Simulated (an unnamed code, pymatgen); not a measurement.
# NaFe6Pd: calculated diffraction lines

Space group Fm-3m (no. 225), a = 7.3942 Å.

| site | atom | x | y | z |
| --- | --- | --- | --- | --- |
| 4b | Pd | 1/2 | 0 | 0 |
| 24d | Fe | 0 | 3/4 | 3/4 |
| 4a | Na | 0 | 0 | 0 |

A made-up structure: cell and coordinates come from a PBEsol relaxation of a made-up starting structure.

Predict the lines for neutrons of λ = 1.1545 Å, 1° to 85° (lines of intensity 1 or more), with isotropic B of 1.31 Å² (Pd), 1.12 Å² (Fe) and 2.09 Å² (Na).

| 2θ (°) | d (Å) | I | hkl |
| --- | --- | --- | --- |
| 17.965 | 3.6971 | 4.9 | 200 |
| 25.513 | 2.6142 | 4.8 | 220 |
| 31.380 | 2.1345 | 100.0 | 222 |
| 36.393 | 1.8485 | 54.6 | 400 |
| 40.868 | 1.6534 | 3.7 | 420 |
| 44.972 | 1.5093 | 3.1 | 422 |
| 52.415 | 1.3071 | 48.6 | 440 |
| 55.862 | 1.2324 | 2.5 | 442, 600 |
| 59.174 | 1.1691 | 1.8 | 620 |
| 62.376 | 1.1147 | 65.1 | 622 |
| 65.486 | 1.0673 | 19.4 | 444 |
| 68.521 | 1.0254 | 1.3 | 640 |
| 71.494 | 0.9881 | 2.4 | 642 |
| 77.298 | 0.9243 | 9.9 | 800 |
| 80.147 | 0.8967 | 1.9 | 644, 820 |
| 82.971 | 0.8714 | 1.4 | 822, 660 |

The strongest lines are 222 at 31.38°, 622 at 62.38° and 400 at 36.39°. These are simulated lines (pymatgen; kinematic powder neutron diffraction, constant wavelength, bound coherent scattering lengths of natural elements, Lorentz factor 1/(sin² θ cos θ), nuclear scattering alone).

Intensity goes as |F|² × multiplicity × Lorentz factor, with F = Σ b exp(−B s²) × Σ exp 2πi(hx + ky + lz) over the elements, s = sin θ/λ (b in fm):

| hkl | s (Å⁻¹) | Pd: b·T × phase sum | Fe: b·T × phase sum | Na: b·T × phase sum | abs F | m | L | I |
| --- | --- | --- | --- | --- | --- | --- | --- | --- |
| 222 | 0.234 | 5.50 × (4.00) | 8.89 × (24.00) | 3.24 × (4.00) | 248.2 | 8 | 14.2 | 100.0 |
| 642 | 0.506 | 4.23 × (4.00) | 7.09 × (-8.00) | 2.13 × (4.00) | 31.3 | 48 | 3.6 | 2.4 |
| 640 | 0.488 | 4.33 × (4.00) | 7.24 × (-8.00) | 2.21 × (4.00) | 31.8 | 24 | 3.8 | 1.3 |

For 222, |F| is 100 % of what all atoms in phase would give; for 642 it is 16 %.

What the underlying runs cost (NaFe6Pd), all on 4 threads of AMD EPYC 7B13 (Zen 3), shared host:

| program | run | level | atoms | k-mesh | cutoff | wall time |
| --- | --- | --- | --- | --- | --- | --- |
| pymatgen | neutron powder pattern | – | – | – | – | 1.5 s |
| unnamed code | cell relaxation | PBEsol, spin-polarised | 8 | 6×6×6 | 420 eV | 32 s |

[A formula made up here can match a known compound.]
